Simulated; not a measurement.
**How many bands does the GW gap of Si2MoAs4 (MoSi2N4-type monolayer) need?**

How do accuracy and time trade against each other in G0W0 on Si2MoAs4 (MoSi2N4-type monolayer)?

Method: G0W0 on PBE, plane waves, PAW; PAW set soft_1.

## (1) Starting point

The cell holds 7 atoms: 1 Mo, 4 As and 2 Si. Its edges and angles: a = 3.620 Å, b = 3.620 Å, c = 43.000 Å, α = 90.0°, β = 90.0°, γ = 120.0°. Vacuum lies along c.

The structure was relaxed with PBE. The runs that relaxed it are not among those shown. The Coulomb interaction is cut off across the vacuum.

## (2) 95 empty bands, screening to 19.5 eV

Now the one-shot GW correction: screening in the RPA, then the self-energy of the levels asked for. This step takes PAW set soft_1 files.

File input.yaml:

```yaml
crystal:
  lattice:
    - [3.620359107, 0.0, 0.0]
    - [-1.8101795535, 3.1353229575, 0.0]
    - [0.0, 0.0, 43.0]
  atoms:
    - { symbol: Mo, position: [0.0, 0.0, 0.5] }
    - { symbol: As, position: [0.3333333333, 0.6666666667, 0.5347391276] }
    - { symbol: As, position: [0.3333333333, 0.6666666667, 0.4652608724] }
    - { symbol: Si, position: [0.3333333333, 0.6666666667, 0.5894971082] }
    - { symbol: Si, position: [0.3333333333, 0.6666666667, 0.4105028918] }
    - { symbol: As, position: [0.6666666667, 0.3333333333, 0.615340177] }
    - { symbol: As, position: [0.6666666667, 0.3333333333, 0.384659823] }
  periodic: [true, true, false]
kpoints:
  mp_grid: { grid: [6, 6, 1] }
hamiltonian:
  xc: pbe
  pseudopotentials: { kind: paw, paw: { folder: soft_1 } }
scf:
  occupations: { method: fixed }
gw:
  n_empty_bands: 95
  ecut_chi: 19.5
  qp_bands: [v2, c2]
  qp_kpoints: band_edges
  screening: { model: contour_deformation }
```

Launch:

```bash
$ dft run input.yaml --threads 4 --pin off --max-ram 17510MiB --backend cpu --events-out ev --progress --plain --runs-dir out
```

Numbers of over 12 decimals in the logs are rounded to 6 here.

The log of the run:

```text
Engine: dft, aarch64-unknown-linux-gnu
Pseudopotentials: kind: paw
Pseudopotential: Mo, paw, valence charge 14, recommended cutoff 420 eV (normal), soft_1/Mo.paw
Pseudopotential: As, paw, valence charge 15, recommended cutoff 420 eV (normal), soft_1/As.paw
Pseudopotential: Si, paw, valence charge 4, recommended cutoff 420 eV (normal), soft_1/Si.paw
Functional definition: PBE
  parameter kappa = 0.804
  parameter beta = 0.066725
  exchange = pbe_x(kappa = kappa, mu = beta*pi^2/3)
  correlation = pbe_c(beta = beta)
Crystal: 7 atoms, lattice volume = 488.093 Å³
Basis set: ecut = 420 eV, 9407 PW (Γ)
Bands: 50, of which v1, the nominal top of the filled ones, is band 41 counted from 1 (40 counted from 0)
Symmetry: 12 space group operations
Space group: P-6m2 (ITA 187), of the structure as read, at distance tolerance 7.9e-5 Å
k-points: 7 of 36 (time reversal used)
Non-local potential: Mo, projectors of the file, l = 0: 3, l = 1: 2, l = 2: 2, l = 3: 1
Non-local potential: As, projectors of the file, l = 0: 2, l = 1: 2, l = 2: 3, l = 3: 1
Non-local potential: Si, projectors of the file, l = 0: 2, l = 1: 2, l = 2: 1
PAW form: soft (Blöchl's): semilocal exchange-correlation on the pseudo side does not see the compensation charge
PAW one-centre angular grid: Mo, 590 points (default); XC on 64 Gauss nodes
PAW one-centre angular grid: As, 590 points (default); XC on 64 Gauss nodes
PAW one-centre angular grid: Si, 110 points (default); XC on 64 Gauss nodes
Initial density: superposition of atomic densities (neutral atoms: chi_scale 0, normalization atom)
Initial wavefunctions: pseudopotential atomic-orbital guess
Functional: x = pbe(κ = 0.804, μ = 0.219515), c = pbe(β = 0.066725)
SCF iter   1: F=—  HF=-25654.138599 eV  |F-HF|=—  |Δ(HF+E_count)|=         —  Δρ=2.94e-2  dr2=5.62e0  ethr=3.10e-3  ⟨swp⟩=7.0  Hψ=1457  notcnv=0  defer=40
preconditioner: auto → Resta (q_TF=auto, 2.027 Å⁻¹)  ε∞=2.4  [insulator: Δε(μ)=0.592 eV  Ē_g=8.347 eV  n_scr=56 (ndim 8)  ℏωp=9.8 eV  f_vac=0.679  ε∞_Penn≈2.4  vacuum switching on, ρ_ref=5.1e-3 e/Å³]
SCF iter   2: F=—  HF=-25653.629723 eV  |F-HF|=—  |Δ(HF+E_count)|=   5.09e-1  Δρ=2.02e-2  dr2=6.00e0  ethr=3.10e-3  ⟨swp⟩=4.1  Hψ=888  notcnv=0  defer=44
SCF iter   3: F=—  HF=-25653.125012 eV  |F-HF|=—  |Δ(HF+E_count)|=   5.05e-1  Δρ=1.23e-2  dr2=1.69e0  ethr=3.10e-3  ⟨swp⟩=3.9  Hψ=634  notcnv=0  defer=46
SCF iter   4: F=—  HF=-25652.978839 eV  |F-HF|=—  |Δ(HF+E_count)|=   1.46e-1  Δρ=5.53e-3  dr2=2.40e-1  ethr=2.07e-3  ⟨swp⟩=2.9  Hψ=522  notcnv=0  defer=41
SCF iter   5: F=—  HF=-25652.940246 eV  |F-HF|=—  |Δ(HF+E_count)|=   3.86e-2  Δρ=1.68e-3  dr2=1.31e-2  ethr=2.93e-4  ⟨swp⟩=3.1  Hψ=519  notcnv=0  defer=49
SCF iter   6: F=—  HF=-25652.940194 eV  |F-HF|=—  |Δ(HF+E_count)|=   5.20e-5  Δρ=4.74e-4  dr2=1.01e-3  ethr=1.59e-5  ⟨swp⟩=3.4  Hψ=637  notcnv=0  defer=49
SCF iter   7: F=—  HF=-25652.940839 eV  |F-HF|=—  |Δ(HF+E_count)|=   6.45e-4  Δρ=1.47e-4  dr2=1.20e-4  ethr=1.23e-6  ⟨swp⟩=3.1  Hψ=590  notcnv=0  defer=48
SCF iter   8: F=—  HF=-25652.940952 eV  |F-HF|=—  |Δ(HF+E_count)|=   1.14e-4  Δρ=3.68e-5  dr2=8.61e-6  ethr=1.46e-7  ⟨swp⟩=3.1  Hψ=575  notcnv=0  defer=47
SCF iter   9: F=—  HF=-25652.940958 eV  |F-HF|=—  |Δ(HF+E_count)|=   5.75e-6  Δρ=7.36e-6  dr2=2.50e-7  ethr=1.05e-8  ⟨swp⟩=3.1  Hψ=718  notcnv=0  defer=46
SCF iter  10: F=-25652.940958 eV  HF=-25652.940958 eV  |F-HF|=2.23e-8  |Δ(HF+E_count)|=   2.48e-7  Δρ=2.50e-6  dr2=1.94e-8  ethr=1.22e-10  ⟨swp⟩=20.4  Hψ=2038  notcnv=0
SCF 1 converged in 10 iterations: F = -25652.940958 eV  dr2 = 1.94e-8
  greatest PAW one-centre occupation: 0.999 electrons in one spin orbital (limit 2), on the As atom at site 1 (counted from 0), in its partial waves of l = 2
NSCF: frozen V_eff on 7 k-points
G₀W₀ screening: q 1/7
[... further progress lines ...]
SCF converged after 10 iterations
Free energy (F): -25652.940958 eV
Harris-Foulkes:  -25652.940958 eV  (|F-HF|=2.23e-8)
Internal energy: -25652.940958 eV  (E = F + TS)
E sigma→0 (E₀):  -25652.940958 eV
Fermi energy:    -4.836590 eV
--- Per-component energies (eV) ---
  E_band       = -2313.408813
  E_kinetic    = 892.225677
  E_local      = -377418.530523  (includes V_loc(G=0)·N_el)
  E_nonlocal   = -1377.459978
  E_hartree    = 188406.474615
  E_xc         = -569.823737
  E_vxc        = -608.987255  (∫ρ·V_xc dr)
  E_paw        = -12289.675949  (= ΣΔE_a)
  E_vpaw       = -613.585814  (= ΣTr[D̂ρ^β])
  E_aug_tail   = 0.000093  (compensation charges beyond the density's cutoff)
  E_ewald      = 176703.848843
  E_smearing   = -0.000000  (= −TS)
  E_closure    = 0.000000  (closes the sum)
  Σ components = -25652.940958   (vs F -25652.940958, Δ=0.00e0)
--- Band table (eV; the first three rows and the last of 7) ---
  k-point 0: bands = [... 37 lower, -5.5586, -5.5174, -5.5174, -5.0330, -2.4874, -2.4835, -2.1938, -2.1938, ... 5 higher]
  k-point 1: bands = [... 37 lower, -6.1568, -6.0413, -5.7801, -5.2156, -2.9714, -2.9076, -2.1743, -2.0194, ... 5 higher]
  k-point 2: bands = [... 37 lower, -6.7219, -6.0988, -6.0355, -5.6596, -3.4614, -3.2898, -3.2275, -3.0025, ... 5 higher]
  k-point 6: bands = [... 37 lower, -6.6912, -6.6869, -6.5751, -4.8366, -4.2432, -3.8262, -2.8986, -2.4817, ... 5 higher]
  ° read free of the cell's end (the report's vacuum.weakly_bound_levels)
--- G₀W₀: contour deformation, 7 samples at zero and on the imaginary axis and 2 off it, 36 q-points, 95 empty bands' worth ---
  eigenvalues of the whole cell's RPA ε∞ on this k-mesh (on a slab, of 1 + 4πα/V) = 1.2727, 7.8069, 7.8069; static W/v taken at q = 0 is 0.283171
  gw.qp_kpoints: band_edges: 5 of 7 stored k-points solved, in 1 pass; an edge of the gap read off the rows below is read off those points alone
    valence top: of the k-points left out ik 4 came nearest to being solved in a further pass, in band 41 (counted from 1, as in the quasiparticle table): it holds the edge there only if its correction is more favourable than any solved in that band by at least 0.732 eV; those differ by 0.361 eV
    conduction bottom: of the k-points left out ik 2 came nearest to being solved in a further pass, in band 42 (counted from 1, as in the quasiparticle table): it holds the edge there only if its correction is more favourable than any solved in that band by at least 0.463 eV; those differ by 0.346 eV
  `?` marks the rows in doubt; gw_qp.tsv's column doubts and the gw_qp event give each row's grounds
    ik  band        ε_KS         Σx   Σc(E_QP)       V_xc       Z   E_QP_lin       E_QP  E_QP is
     0    40     -5.5174   -16.6074     1.8828   -15.1571  0.7225    -5.0966    -5.0848  root
     0    41     -5.0330   -17.3822     1.5425   -16.5316  0.6987    -4.3659    -4.3411  root
     0    42     -2.4874   -10.0284    -3.3470   -14.6213  0.7276    -1.3363    -1.2415  root
     0    43     -2.4835    -9.7524    -3.3658   -14.3477  0.7300    -1.3489    -1.2541  root
     1    40     -5.7801   -15.8120     1.9831   -14.1902  0.7251    -5.4223    -5.4187  root
     1    41     -5.2156   -17.9037     1.6527   -16.9878  0.6931    -4.5072    -4.4787  root
     1    42     -2.9714    -9.9964    -3.0711   -14.0647  0.7109    -2.0907    -1.9742  root ?
     1    43     -2.9076   -10.4596    -3.1453   -14.6843  0.7183    -1.9288    -1.8281  root ?
     3    40     -5.6772   -16.9962     1.6384   -15.9862  0.6892    -5.0731    -5.0487  root
     3    41     -5.4878   -17.4163     1.9699   -16.0761  0.7091    -4.8810    -4.8582  root
     3    42     -3.5273   -14.6688    -3.0528   -19.0648  0.6901    -2.2616    -2.1841  root
     3    43     -3.4773   -12.3232    -3.1377   -16.6429  0.6997    -2.3921    -2.2953  root
     5    40     -6.1933   -15.6105     2.1712   -13.7182  0.7089    -5.9208    -5.9144  root
     5    41     -5.3346   -18.3907     1.4103   -17.8466  0.6896    -4.5054    -4.4684  root
     5    42     -3.8855   -14.1643    -2.6311   -18.0587  0.6984    -2.7153    -2.6222  root
     5    43     -3.4057   -14.2583    -3.2628   -18.8554  0.6863    -2.1637    -2.0714  root
     6    40     -6.5751   -15.2506     2.2076   -13.2132  0.7000    -6.4073    -6.4050  root
     6    41     -4.8366   -18.6817     0.9015   -18.7711  0.6966    -3.8830    -3.8457  root
     6    42     -4.2432   -15.6855    -2.3402   -19.3420  0.6886    -2.9915    -2.9268  root
     6    43     -3.8262   -12.7346    -2.9698   -16.9189  0.7090    -2.7009    -2.6117  root
```

Run time: 73 s. Hardware: 4 threads of Arm Neoverse V1, shared host; peak memory 1.6 GiB; 4.6 min of CPU time.

The column dr2 measures how far the density is from self-consistency, as an energy; F and HF (Harris–Foulkes) agree once it is small.

This step gave:

| Quantity | Value |
| --- | --- |
| bands summed | 136 |
| plane waves in the screening matrix | 121 |
| q-points in the mesh | 36 |
| G0W0 gap on the mesh | 0.9188 eV |
| k of the valence top | 0.3333, 0.3333, 0 |
| k of the conduction bottom | 0.3333, 0.3333, 0 |
| starting gap on the mesh | 0.5934 eV |
| Z at the valence top | 0.6966 |
| Z at the conduction bottom | 0.6886 |
| least direct G0W0 gap on the computed points | 0.9188 eV |

The gap on the mesh goes from 0.59 eV to 0.92 eV, a correction of +0.33 eV. Between the two edge states, bare exchange in place of the xc potential would open the gap by 3.57 eV, and correlation takes back 3.24 eV.

## (3) 269 empty bands, screening to 39 eV

Another rung: the empty bands reach about as high as the screening cutoff, so the two stay in balance.

input.yaml: that of step 2 with these lines changed.

```diff
@@ -22,4 +22,4 @@
 gw:
-  n_empty_bands: 95
-  ecut_chi: 19.5
+  n_empty_bands: 269
+  ecut_chi: 39.0
   qp_bands: [v2, c2]
```

The log of the run:

```text
[...]
Crystal: 7 atoms, lattice volume = 488.093 Å³
Basis set: ecut = 420 eV, 9407 PW (Γ)
Bands: 50, of which v1, the nominal top of the filled ones, is band 41 counted from 1 (40 counted from 0)
Symmetry: 12 space group operations
[...]
k-points: 7 of 36 (time reversal used)
[...]
SCF iter   1: F=—  HF=-25654.138599 eV  |F-HF|=—  |Δ(HF+E_count)|=         —  Δρ=2.94e-2  dr2=5.62e0  ethr=3.10e-3  ⟨swp⟩=7.0  Hψ=1457  notcnv=0  defer=40
[...]
SCF iter  10: F=-25652.940958 eV  HF=-25652.940958 eV  |F-HF|=2.23e-8  |Δ(HF+E_count)|=   2.48e-7  Δρ=2.50e-6  dr2=1.94e-8  ethr=1.22e-10  ⟨swp⟩=20.4  Hψ=2038  notcnv=0
SCF 1 converged in 10 iterations: F = -25652.940958 eV  dr2 = 1.94e-8
[...]
NSCF: frozen V_eff on 7 k-points
G₀W₀ screening: q 1/7
[... further progress lines ...]
SCF converged after 10 iterations
Free energy (F): -25652.940958 eV
[...]
Internal energy: -25652.940958 eV  (E = F + TS)
E sigma→0 (E₀):  -25652.940958 eV
Fermi energy:    -4.836590 eV
[...]
--- Band table (eV; the first three rows and the last of 7) ---
  k-point 0: bands = [... 37 lower, -5.5586, -5.5174, -5.5174, -5.0330, -2.4874, -2.4835, -2.1938, -2.1938, ... 5 higher]
  k-point 1: bands = [... 37 lower, -6.1568, -6.0413, -5.7801, -5.2156, -2.9714, -2.9076, -2.1743, -2.0194, ... 5 higher]
  k-point 2: bands = [... 37 lower, -6.7219, -6.0988, -6.0355, -5.6596, -3.4614, -3.2898, -3.2275, -3.0025, ... 5 higher]
  k-point 6: bands = [... 37 lower, -6.6912, -6.6869, -6.5751, -4.8366, -4.2432, -3.8262, -2.8986, -2.4817, ... 5 higher]
  ° read free of the cell's end (the report's vacuum.weakly_bound_levels)
[...]
0    40     -5.5174   -16.6074     1.5497   -15.1571  0.7122    -5.4188    -5.4180  root
     0    41     -5.0330   -17.3822     1.1653   -16.5316  0.6891    -4.7248    -4.7183  root
     0    42     -2.4874   -10.0284    -3.6503   -14.6213  0.7177    -1.6833    -1.5448  root ?
     0    43     -2.4835    -9.7524    -3.6644   -14.3477  0.7200    -1.6938    -1.5526  root ?
     1    40     -5.7801   -15.8120     1.6810   -14.1902  0.7159    -5.7197    -5.7208  root
     1    41     -5.2156   -17.9037     1.2630   -16.9878  0.6831    -4.8765    -4.8685  root
     1    42     -2.9714    -9.9964    -3.5906   -14.0647  0.7013    -2.4324    -2.4936  root ?
     1    43     -2.9076   -10.4596    -3.4267   -14.6843  0.7082    -2.2805    -2.1096  root ?
     2    40     -6.0355   -18.2869     1.8169   -16.7843  0.6750    -5.7299    -5.7211  root
     2    41     -5.6596   -17.4298     1.2934   -16.4388  0.6731    -5.3646    -5.3573  root
     2    42     -3.4614   -12.1064    -3.3231   -16.1727  0.6933    -2.8115    -2.7180  root
     2    43     -3.2898    -8.8067    -3.5930   -12.8654  0.7177    -2.7725    -2.8241  root ?
     3    40     -5.6772   -16.9962     1.2648   -15.9862  0.6788    -5.4276    -5.4224  root
[...]
3    42     -3.5273   -14.6688    -3.4646   -19.0648  0.6774    -2.7020    -2.5958  root ?
     3    43     -3.4773   -12.3232    -3.4782   -16.6429  0.6886    -2.7521    -2.6358  root ?
[...]
5    42     -3.8855   -14.1643    -3.0196   -18.0587  0.6863    -3.1191    -3.0106  root ?
     5    43     -3.4057   -14.2583    -3.6696   -18.8554  0.6734    -2.5780    -2.4781  root
     6    40     -6.5751   -15.2506     1.9337   -13.2132  0.6903    -6.6799    -6.6789  root
     6    41     -4.8366   -18.6817     0.4511   -18.7711  0.6843    -4.3104    -4.2962  root
     6    42     -4.2432   -15.6855    -2.7547   -19.3420  0.6766    -3.4224    -3.3413  root
     6    43     -3.8262   -12.7346    -3.3176   -16.9189  0.6967    -3.0728    -2.9594  root ?
```

The job ended after 3.8 min (4 threads; peak memory 3.5 GiB).

This step gave:

```yaml
bands_summed: 310
plane_waves_in_the_screening_matrix: 253
q_points_in_the_mesh: 36
g0w0_gap_on_the_mesh: 0.9548 eV
k_of_the_valence_top: 0.3333, 0.3333, 0
k_of_the_conduction_bottom: 0.3333, 0.3333, 0
starting_gap_on_the_mesh: 0.5934 eV
z_at_the_valence_top: 0.6843
z_at_the_conduction_bottom: 0.6766
least_direct_g0w0_gap_on_the_computed_points: 0.9548 eV
```

Against the run with 6×6×1 mesh, 95 empty bands, screening to 19.5 eV, PAW set soft_1 files, the gap moves by +0.04 eV.

## (4) 580 empty bands, screening to 65 eV

input.yaml: that of step 3 with these lines changed.

```diff
@@ -21,5 +21,6 @@
   occupations: { method: fixed }
+  convergence: { dr2_threshold: 1.0e-10 }
 gw:
-  n_empty_bands: 269
-  ecut_chi: 39.0
+  n_empty_bands: 580
+  ecut_chi: 65.0
   qp_bands: [v2, c2]
```

The log of the run:

```text
[...]
Crystal: 7 atoms, lattice volume = 488.093 Å³
Basis set: ecut = 420 eV, 9407 PW (Γ)
Bands: 50, of which v1, the nominal top of the filled ones, is band 41 counted from 1 (40 counted from 0)
Symmetry: 12 space group operations
[...]
k-points: 7 of 36 (time reversal used)
[...]
5    43     -3.4055   -14.2583    -4.1111   -18.8554  0.6651    -2.8596    -2.9195  root ?
     6    40     -6.5750   -15.2506     1.7276   -13.2132  0.6859    -6.8986    -6.8848  root
     6    41     -4.8364   -18.6817     0.1618   -18.7711  0.6774    -4.5892    -4.5852  root
     6    42     -4.2431   -15.6855    -2.9763   -19.3420  0.6690    -3.6916    -3.5628  root ?
     6    43     -3.8261   -12.7345    -3.7322   -16.9189  0.6899    -3.3295    -3.3739  root ?
[key lines of the parts left out:]
SCF converged after 12 iterations
Free energy (F): -25652.940958 eV
Fermi energy:    -4.836442 eV
```

The job ended after 18 min (4 threads; peak memory 7.8 GiB; 69 min of CPU time).

Numbers from this step:

- bands summed: 621
- plane waves in the screening matrix: 615
- G0W0 gap on the mesh: 1.022 eV
- k of the valence top: 0.3333, 0.3333, 0
- k of the conduction bottom: 0.3333, 0.3333, 0
- starting gap on the mesh: 0.5934 eV
- least direct G0W0 gap on the computed points: 1.022 eV

Against the run with 6×6×1 mesh, 269 empty bands, screening to 39 eV, PAW set soft_1 files, the gap moves by +0.07 eV.

(Part 1 of 2 ends here.)

[Paths, hosts, dates, memory and timing lines, banners, echoed tables and standing remarks are left out of the program output.]

[Logs are printed without paths, hosts, clocks, repeated set-up lines and the standing remarks that a program may print on its own settings, such as how far it seeks lower states.]

[Runs of the session that timed out or met a known fault of the program may be left out.]

[Cells called generated may have been cut or substituted from an entry of the Crystallography Open Database or the Materials Project.]

[Hosts, paths, dates, database ids (printed as entryN), source tags and the programs' standing remarks are cut or masked in the printed files.]
